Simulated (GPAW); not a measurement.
Entries from a set of simulations; values are calculated unless marked as measured.

```cif
data_nacu11
_symmetry_space_group_name_H-M 'P 1'
_symmetry_Int_Tables_number 1
_cell_length_a 9.0000
_cell_length_b 9.0000
_cell_length_c 25.3000
_cell_angle_alpha 90.000
_cell_angle_beta 90.000
_cell_angle_gamma 90.000
_cell_volume 2049.30
loop_
_atom_site_label
_atom_site_type_symbol
_atom_site_fract_x
_atom_site_fract_y
_atom_site_fract_z
_atom_site_occupancy
Cu1 Cu 0.50000 0.50000 0.04545 1
Cu2 Cu 0.50000 0.50000 0.13636 1
Cu3 Cu 0.50000 0.50000 0.22727 1
Cu4 Cu 0.50000 0.50000 0.31818 1
Cu5 Cu 0.50000 0.50000 0.40909 1
Cu6 Cu 0.50000 0.50000 0.50000 1
Na7 Na 0.79030 0.50000 0.50000 1
Cu8 Cu 0.50000 0.50000 0.59091 1
Cu9 Cu 0.50000 0.50000 0.68182 1
Cu10 Cu 0.50000 0.50000 0.77273 1
Cu11 Cu 0.50000 0.50000 0.86364 1
Cu12 Cu 0.50000 0.50000 0.95455 1
_calc_subject 'A Cu chain with a Na atom on top of one atom: transmission at several levels'
_calc_method 'GPAW LCAO, PAW setups; Landauer transmission from Green's functions with principal layers (ASE), zero bias (and 1 further level or step)'
_calc_program 'GPAW 26.7.0'
_calc_settings_of_one_run 'DZP basis, PBE, grid spacing 0.2 Å, smearing width 0.1 eV, energies (-2, 2, 0.05) eV, broadening 0.0001 eV, 1×1×3 SCF mesh, 16 k-points along the leads, period 6.9 Å, temperature 77 K, bias (0.1, 0.2, 0.5, 1, 1.5, 2) V'
_calc_cost '6 runs, 2.4 min in all on 1 thread of Arm Neoverse V2, shared host (the runs of this entry)'
_calc_notes 'The geometry was built from estimated bond lengths and not relaxed, so the numbers describe this model structure. The currents use the zero-bias T(E) throughout, which holds only while the bias is small against the distance to the nearest feature.'
_calc_conductance '0.999 G₀'
_calc_transmission_at_the_fermi_level_mean_of_the_spins '0.999'
_calc_thermopower 'about 0 (under 1.5 μV/K)'
_calc_open_channels_of_the_lead_there '1'
```

[Logs are printed without paths, hosts, clocks, repeated set-up lines and the standing remarks that a program may print on its own settings, such as how far it seeks lower states.]

[Hosts, paths, dates, database ids (printed as entryN), source tags and the programs' standing remarks are cut or masked in the printed files.]
